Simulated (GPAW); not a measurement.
**Magnetic state of MnGa5As6 (GaAs24x311 Mn2 nn) from several starts**

Does MnGa5As6 (GaAs24x311 Mn2 nn) prefer parallel or opposed moments, or none?

Main program and level: GPAW 26.7.0; PBE with U = 4 eV on Mn d; plane waves with GPAW's PAW setups, scalar-relativistic.

## Step 1: Starting point

Symmetry: P-4m2, No. 115, tetragonal system. Conventional cell: a = 3.997 Å, b = 3.997 Å, c = 16.959 Å, α = 90.00°, β = 90.00°, γ = 90.00°. Nearest to Mn lie 4 As at 2.45 Å. Nearest to As lie 2 Mn at 2.45 Å and 2 Ga at 2.45 Å. Nearest to Ga lie 4 As at 2.45 Å. Nearest to As lie 4 Ga at 2.45 Å. As has 4 Ga at 2.45 Å nearest. substitutional dopants on the host's lattice, its constants typed without a cited source, atoms not relaxed. Farther neighbours are not listed.

The cell is a made-up one and need not be a known phase.

## Step 2: Run 1 (ferro ++)

Parallel moments need no larger cell; this start tests for a ferromagnetic state only. A Hubbard U of customary size acts on the open shell; it was not fitted to this crystal.

order1.py

```python
import json
import numpy as np
from ase import Atoms
from ase.parallel import paropen, parprint
from gpaw import GPAW

atoms = Atoms(['Mn', 'As', 'Mn', 'As', 'Ga', 'As', 'Ga', 'As', 'Ga', 'As', 'Ga', 'As', 'Ga', 'As', 'Ga', 'As', 'Ga', 'As', 'Ga', 'As', 'Ga', 'As', 'Ga', 'As'],
    cell=[[16.959, 0.0, 0.0],
         [0.0, 5.653, 0.0],
         [0.0, 0.0, 5.653]],
    scaled_positions=[[0.0, 0.0, 0.0],
         [0.083333, 0.25, 0.25],
         [0.0, 0.5, 0.5],
         [0.083333, 0.75, 0.75],
         [0.166667, 0.0, 0.5],
         [0.25, 0.25, 0.75],
         [0.166667, 0.5, 0.0],
         [0.25, 0.75, 0.25],
         [0.333333, 0.0, 0.0],
         [0.416667, 0.25, 0.25],
         [0.333333, 0.5, 0.5],
         [0.416667, 0.75, 0.75],
         [0.5, 0.0, 0.5],
         [0.583333, 0.25, 0.75],
         [0.5, 0.5, 0.0],
         [0.583333, 0.75, 0.25],
         [0.666667, 0.0, 0.0],
         [0.75, 0.25, 0.25],
         [0.666667, 0.5, 0.5],
         [0.75, 0.75, 0.75],
         [0.833333, 0.0, 0.5],
         [0.916667, 0.25, 0.75],
         [0.833333, 0.5, 0.0],
         [0.916667, 0.75, 0.25]],
    pbc=True,
    magmoms=[4.5, 0.0, 4.5, 0.0, 0.0, 0.0, 0.0, 0.0, 0.0, 0.0, 0.0, 0.0, 0.0, 0.0, 0.0, 0.0, 0.0, 0.0, 0.0, 0.0, 0.0, 0.0, 0.0, 0.0])
atoms.calc = GPAW(mode={'name': 'pw', 'ecut': 450},
    xc='PBE',
    kpts={'size': (2, 5, 5), 'gamma': True},
    occupations={'name': 'fermi-dirac', 'width': 0.05},
    convergence={'density': 1e-05, 'energy': 1e-05},
    maxiter=200,
    mixer={'name': 'pulay', 'beta': 0.05, 'nmaxold': 6, 'weight': 50},
    setups={'Mn': ':d,4.0'},
    symmetry={'tolerance': 1e-4},
    txt='order1.txt')
e = atoms.get_potential_energy(force_consistent=True)
res = {'free_energy': e, 'energy_sigma0': atoms.get_potential_energy(), 'fermi_energy': atoms.calc.get_fermi_level()}
res['moments'] = atoms.get_magnetic_moments().tolist()
res['total'] = atoms.get_magnetic_moment()
parprint('site moments (muB):', np.round(res['moments'], 3))
parprint(f"total moment: {res['total']:.3f} muB")
parprint(f'free energy: {e:.6f} eV')
atoms.calc.write('order1.gpw')
with paropen('results.json', 'w') as f:
    json.dump(res, f)
```

Launch:

```console
$ OMP_NUM_THREADS=1 mpirun -n 4 gpaw python order1.py > order1.log
```

Numbers of over 12 decimals in the logs are rounded to 6 here.

What it wrote:

```text
site moments (muB): [ 4.20e+00 -1.32e-01  4.20e+00 -1.32e-01  1.80e-02 -1.80e-02  1.80e-02
 -1.80e-02 -0.00e+00 -9.00e-03 -0.00e+00 -9.00e-03 -2.00e-03 -9.00e-03
 -2.00e-03 -9.00e-03 -0.00e+00 -1.80e-02 -0.00e+00 -1.80e-02  1.80e-02
 -1.32e-01  1.80e-02 -1.32e-01]
total moment: 8.046 muB
free energy: -107.519409 eV

--- order1.txt ---
Input parameters:
  mode=PW(ecut=450),
  convergence={'density': 1e-05, 'energy': 1e-05},
  kpts=MonkhorstPack(size=(2, 5, 5), gamma=True),
  maxiter=200,
  mixer=Pulay(name='pulay', nmaxold=6, beta=0.05, weight=50, sigma=0.015, g_ss=None),
  occupations=Occupations(name='fermi-dirac', width=0.05),
  setups={'Mn': ':d,4.0'},
  symmetry=Symmetry(tolerance=0.0001),
  xc=XC(name='PBE')

Diagonalizing LCAO Hamiltonian
Converting LCAO to pw mode
    .-----------------------------------------.
   /|                                         |
  / |  As            As            As         |
 *  |                                         |
 |  |       As            As            As    |
 |Mn|           Ga             Ga             |
 |  |   Ga    As      Ga    As      Ga    As  |
 |  .-----------------------------------------.
 | / As            As            As          /
 |/       Ga           Ga            Ga     /
 Mn------------Ga------------Ga------------*

Atoms  # Å, Bohr magnetons
|    | symbol |         x |        y |        z |    initial magnetic moments |
|----|--------|-----------|----------|----------|-----------------------------|
|  0 |     Mn |  0.000000 | 0.000000 | 0.000000 | ( 0.0000,  0.0000,  4.5000) |
|  1 |     As |  1.413244 | 1.413250 | 1.413250 | ( 0.0000,  0.0000,  0.0000) |
|  2 |     Mn |  0.000000 | 2.826500 | 2.826500 | ( 0.0000,  0.0000,  4.5000) |
|  3 |     As |  1.413244 | 4.239750 | 4.239750 | ( 0.0000,  0.0000,  0.0000) |
|  4 |     Ga |  2.826506 | 0.000000 | 2.826500 | ( 0.0000,  0.0000,  0.0000) |
|  5 |     As |  4.239750 | 1.413250 | 4.239750 | ( 0.0000,  0.0000,  0.0000) |
|  6 |     Ga |  2.826506 | 2.826500 | 0.000000 | ( 0.0000,  0.0000,  0.0000) |
|  7 |     As |  4.239750 | 4.239750 | 1.413250 | ( 0.0000,  0.0000,  0.0000) |
|  8 |     Ga |  5.652994 | 0.000000 | 0.000000 | ( 0.0000,  0.0000,  0.0000) |
|  9 |     As |  7.066256 | 1.413250 | 1.413250 | ( 0.0000,  0.0000,  0.0000) |
| 10 |     Ga |  5.652994 | 2.826500 | 2.826500 | ( 0.0000,  0.0000,  0.0000) |
| 11 |     As |  7.066256 | 4.239750 | 4.239750 | ( 0.0000,  0.0000,  0.0000) |
| 12 |     Ga |  8.479500 | 0.000000 | 2.826500 | ( 0.0000,  0.0000,  0.0000) |
| 13 |     As |  9.892744 | 1.413250 | 4.239750 | ( 0.0000,  0.0000,  0.0000) |
| 14 |     Ga |  8.479500 | 2.826500 | 0.000000 | ( 0.0000,  0.0000,  0.0000) |
| 15 |     As |  9.892744 | 4.239750 | 1.413250 | ( 0.0000,  0.0000,  0.0000) |
| 16 |     Ga | 11.306006 | 0.000000 | 0.000000 | ( 0.0000,  0.0000,  0.0000) |
| 17 |     As | 12.719250 | 1.413250 | 1.413250 | ( 0.0000,  0.0000,  0.0000) |
| 18 |     Ga | 11.306006 | 2.826500 | 2.826500 | ( 0.0000,  0.0000,  0.0000) |
| 19 |     As | 12.719250 | 4.239750 | 4.239750 | ( 0.0000,  0.0000,  0.0000) |
| 20 |     Ga | 14.132494 | 0.000000 | 2.826500 | ( 0.0000,  0.0000,  0.0000) |
| 21 |     As | 15.545756 | 1.413250 | 4.239750 | ( 0.0000,  0.0000,  0.0000) |
| 22 |     Ga | 14.132494 | 2.826500 | 0.000000 | ( 0.0000,  0.0000,  0.0000) |
| 23 |     As | 15.545756 | 4.239750 | 1.413250 | ( 0.0000,  0.0000,  0.0000) |

Unit cell  # Å
| periodic |         x |        y |        z |   lengths |    angles |
|----------|-----------|----------|----------|-----------|-----------|
|      yes | 16.959000 | 0.000000 | 0.000000 | 16.959000 | 90.000000 |
|      yes |  0.000000 | 5.653000 | 0.000000 |  5.653000 | 90.000000 |
|      yes |  0.000000 | 0.000000 | 5.653000 |  5.653000 | 90.000000 |

Number of symmetries: 8

BZ-sampling:
  Number of BZ points: 50
  Number of IBZ points: 12

  Monkhorst-Pack size: [2, 5, 5]
  Monkhorst-Pack shift: [0.25, 0.0, 0.0]

K-points  # in reciprocal-cell coordinates
|     |                                coordinates |     weight |
|-----|--------------------------------------------|------------|
|   0 | (  0.00000000,   0.00000000,   0.00000000) | 0.02000000 |
|   1 | (  0.00000000,   0.20000000,   0.00000000) | 0.08000000 |
|   2 | (  0.00000000,   0.20000000,   0.20000000) | 0.08000000 |
|   3 | (  0.00000000,   0.40000000,   0.00000000) | 0.08000000 |
|   4 | (  0.00000000,   0.40000000,   0.20000000) | 0.16000000 |
|   5 | (  0.00000000,   0.40000000,   0.40000000) | 0.08000000 |
|   6 | (  0.50000000,   0.00000000,   0.00000000) | 0.02000000 |
|   7 | (  0.50000000,   0.20000000,   0.00000000) | 0.08000000 |
|   8 | (  0.50000000,   0.20000000,   0.20000000) | 0.08000000 |
|   9 | (  0.50000000,   0.40000000,   0.00000000) | 0.08000000 |
| ... |                                            |            |
|  11 | (  0.50000000,   0.40000000,   0.40000000) | 0.08000000 |

Plane wave coefficients: 11769
Cutoff: 450.000000 eV

Spin-components: 2 (collinear spins)
Bands:           82
Projectors:      122
Spin-degeneracy: 1
Datatype:        complex128

Parallelization:
  kpt:    4
  domain: 1
  band:   1

Density:
  Valence electrons: 120.0
  Components: 2
  Grid points: [84 28 28]
  Charge: 0.0  # |e|

Potential:
  Grid points: [84 28 28]

species:
  Mn:
    name:    Manganese
    Z:       25.0
    valence: 15
    core:    10
    charge:  0.0  # [|e|]
    Hubbard: {U: 4.0,  # eV
              l: 2,
              scale: True}
    compensation charges:
      type: gauss
      rc: 0.38  # [Å]
      lmax: 2
    cutoffs:
      filter: 2.14  # [Å]
      core: 0.86  # [Å]
    projectors
    | kind |    occ | energy [eV] | rcut [Å] |
    |------|--------|-------------|----------|
    |   3s |  2.000 |     -85.859 |    1.275 |
    |   4s |  2.000 |      -5.106 |    1.275 |
    |   3p |  6.000 |     -54.597 |    1.281 |
    |   4p |  0.000 |      -1.371 |    1.281 |
    |   3d |  5.000 |      -6.771 |    1.138 |
    |    d |        |      20.441 |    1.138 |

    Using partial waves for Mn as LCAO basis

  As:
    name:    Arsenic
    Z:       33.0
    valence: 5
    core:    28
    charge:  0.0  # [|e|]
    compensation charges:
      type: gauss
      rc: 0.33  # [Å]
      lmax: 2
    cutoffs:
      filter: 1.87  # [Å]
      core: 2.96  # [Å]
    projectors
    | kind |    occ | energy [eV] | rcut [Å] |
    |------|--------|-------------|----------|
    |   4s |  2.000 |     -14.487 |    1.058 |
    |   4p |  3.000 |      -5.196 |    1.058 |
    |    s |        |      12.725 |    1.058 |
    |    p |        |      22.016 |    1.058 |
    |    d |        |       0.000 |    1.058 |

    Using partial waves for As as LCAO basis

  Ga:
    name:    Gallium
    Z:       31.0
    valence: 3
    core:    28
    charge:  0.0  # [|e|]
    compensation charges:
      type: gauss
      rc: 0.37  # [Å]
      lmax: 2
    cutoffs:
      filter: 2.06  # [Å]
      core: 4.17  # [Å]
    projectors
    | kind |    occ | energy [eV] | rcut [Å] |
    |------|--------|-------------|----------|
    |   4s |  2.000 |      -8.945 |    1.164 |
    |   4p |  1.000 |      -2.580 |    1.164 |
    |    s |        |      18.266 |    1.164 |
    |    p |        |      24.631 |    1.164 |
    |    d |        |       0.000 |    1.164 |

    Using partial waves for Ga as LCAO basis

Reference energy: -1329910.574637  # eV

eigensolver:
  PPCG
  Converge bands: occupied
  niter=2

density mixing:
  Pulay-Mixer
  Linear mixing parameters: 0.05
  Old densities: 6
  Fourier metric: weight=50, sigma=0.015

occupation numbers:
  Fermi-Dirac:
    width: 0.0500  # eV

poisson solver:
  ecut: 3600.000000  # eV

xc functional:
  name: PBE with 2 nearest neighbor stencil

convergence criteria:
- Maximum integral of absolute [dens]ity change: 1e-05 electrons / valence electron
- Maximum [total energy] change in last 3 cyles: 1e-05 eV / valence electron
- Maximum integral of absolute [eigenst]ate change: 4e-08 eV^2 / valence electron
maximum number of iterations: 200

SCF iterations
|iter     |      energy | eigst |  dens |  magmom |
|---------|-------------|-------|-------|---------|
|iter:   1|       0s | -108.257572 | +0.01 |       |  +9.0178|
|iter:   2|      13s | -108.103726 | -1.64 | -0.93 |  +8.9749|
|iter:   3|      26s | -107.566829 | -1.82 | -0.96 |  +8.7947|
|iter:   4|      40s | -107.450130 | -1.57 | -1.09 |  +8.4850|
|iter:   5|      53s | -107.449722 | -2.42 | -1.35 |  +8.3920|
|iter:   6|      67s | -107.534513 | -2.30 | -1.46 |  +8.1929|
|iter:   7|      80s | -107.500486 | -3.04 | -1.78 |  +8.2011|
|iter:   8|      94s | -107.508663 | -2.84 | -1.81 |  +8.0722|
|iter:   9|     107s | -107.505880 | -3.79 | -2.41 |  +8.0852|
|iter:  10|     120s | -107.506519 | -4.13 | -2.46 |  +8.0699|
[... 12 iterations left out ...]
|iter:  23|     271s | -107.507767c| -8.26c| -4.16 |  +8.0463|
|iter:  24|     284s | -107.507770c| -7.51c| -4.16 |  +8.0461|
|iter:  25|     291s | -107.507770c| -8.18c| -4.38 |  +8.0460|
|iter:  26|     298s | -107.507771c| -8.10c| -4.40 |  +8.0460|
|iter:  27|     305s | -107.507771c| -8.22c| -4.50 |  +8.0460|
|iter:  28|     311s | -107.507771c| -8.43c| -4.55 |  +8.0460|
|iter:  29|     318s | -107.507771c| -8.49c| -4.68 |  +8.0460|
|iter:  30|     325s | -107.507772c| -7.86c| -4.76 |  +8.0459|
|iter:  31|     331s | -107.507772c| -7.97c| -4.90 |  +8.0460|
|iter:  32|     338s | -107.507772c| -8.45c| -5.12c|  +8.0461|

Converged in 32 steps
Energy contributions relative to reference atoms: (reference = -1329910.574637)

Energy contributions:
  Kinetic:         338.614845
  Coulomb:        -298.403571
  Zero:              0.374064
  External:          0.000000
  Xc:             -148.081472
  Entropy:          -0.023274
  Spinorbit:         0.000000
  ----------------------------
  Free energy:    -107.519409
  Extrapolated:   -107.507772

dipole moment: (-75.565699, -84.774108, -84.774108)  # |e|*Ang

Total magnetic moment: (0.000000, 0.000000, 8.046100)

Local magnetic moments
|        x |        y |         z |
|----------|----------|-----------|
| 0.000000 | 0.000000 |  4.199822 |  # Mn   0
| 0.000000 | 0.000000 | -0.131851 |  # As   1
| 0.000000 | 0.000000 |  4.199822 |  # Mn   2
| 0.000000 | 0.000000 | -0.131851 |  # As   3
| 0.000000 | 0.000000 |  0.018470 |  # Ga   4
| 0.000000 | 0.000000 | -0.018270 |  # As   5
| 0.000000 | 0.000000 |  0.018470 |  # Ga   6
| 0.000000 | 0.000000 | -0.018270 |  # As   7
| 0.000000 | 0.000000 | -0.000427 |  # Ga   8
| 0.000000 | 0.000000 | -0.008569 |  # As   9
| 0.000000 | 0.000000 | -0.000427 |  # Ga  10
| 0.000000 | 0.000000 | -0.008569 |  # As  11
| 0.000000 | 0.000000 | -0.001664 |  # Ga  12
| 0.000000 | 0.000000 | -0.008569 |  # As  13
| 0.000000 | 0.000000 | -0.001664 |  # Ga  14
| 0.000000 | 0.000000 | -0.008569 |  # As  15
| 0.000000 | 0.000000 | -0.000427 |  # Ga  16
| 0.000000 | 0.000000 | -0.018270 |  # As  17
| 0.000000 | 0.000000 | -0.000427 |  # Ga  18
| 0.000000 | 0.000000 | -0.018270 |  # As  19
| 0.000000 | 0.000000 |  0.018470 |  # Ga  20
| 0.000000 | 0.000000 | -0.131851 |  # As  21
| 0.000000 | 0.000000 |  0.018470 |  # Ga  22
| 0.000000 | 0.000000 | -0.131851 |  # As  23

Fermi level: 4.689
Eigenvalues  # (at kpt = [0.000, 0.000, 0.000])
| band index |      eig [eV] | occ [0-1] |      eig [eV] | occ [0-1] |
|------------|---------------|-----------|---------------|-----------|
|          0 |       -76.576 |     1.000 |       -71.884 |     1.000 |
|        ... |               |           |               |           |
|         52 |         2.776 |     1.000 |         4.111 |     1.000 |
|         53 |         2.780 |     1.000 |         4.497 |     0.979 |
|         54 |         2.780 |     1.000 |         4.625 |     0.780 |
|         55 |         2.853 |     1.000 |         4.625 |     0.780 |
|         56 |         3.058 |     1.000 |         5.621 |     0.000 |
|         57 |         3.058 |     1.000 |         6.037 |     0.000 |
|         58 |         3.269 |     1.000 |         6.184 |     0.000 |
|         59 |         4.009 |     1.000 |         6.184 |     0.000 |
|         60 |         4.009 |     1.000 |         6.326 |     0.000 |
|         61 |         4.328 |     0.999 |         6.449 |     0.000 |
|         62 |         4.328 |     0.999 |         6.496 |     0.000 |
|         63 |         5.356 |     0.000 |         6.802 |     0.000 |
|         64 |         5.727 |     0.000 |         6.969 |     0.000 |
|         65 |         5.727 |     0.000 |         7.223 |     0.000 |
|         66 |         5.834 |     0.000 |         7.223 |     0.000 |
|        ... |               |           |               |           |
|         81 |         8.329 |     0.000 |         8.743 |     0.000 |

No gap
No difference between direct/indirect transitions
```

The job ended after 6 min (4 MPI ranks of Arm Neoverse V1, shared host; peak memory 1.9 GiB; 24 min of CPU time).

Spin moment in the augmentation sphere by atom:

```
atom  spin moment in the augmentation sphere (μB)
 Mn1                                         4.20
 As2                                        -0.13
 Mn3                                         4.20
 As4                                        -0.13
 Ga5                                         0.02
 As6                                        -0.02
 Ga7                                         0.02
 As8                                        -0.02
 Ga9                                         0.00
As10                                        -0.01
Ga11                                         0.00
As12                                        -0.01
Ga13                                         0.00
As14                                        -0.01
Ga15                                         0.00
As16                                        -0.01
Ga17                                         0.00
As18                                        -0.02
Ga19                                         0.00
As20                                        -0.02
Ga21                                         0.02
As22                                        -0.13
Ga23                                         0.02
As24                                        -0.13
```

Numbers from this step:

| Item | Value |
| --- | --- |
| magnetization | 8.046 μB |
| final state | ferromagnetic |

After 32 cycles the largest moment stands at 4.20 μB.

(Continued in part 2 of 2.)

[Logs and program files are shortened in this print: banners, set-up blocks, solver, clock and traceback lines can be left out without a mark of their own.]

[Logs are printed without paths, hosts, clocks, repeated set-up lines and the standing remarks that a program may print on its own settings, such as how far it seeks lower states.]

[Hosts, paths, dates, database ids (printed as entryN), source tags and the programs' standing remarks are cut or masked in the printed files.]

[Where a cell is said to come from a database of computed structures, the database is the Materials Project.]
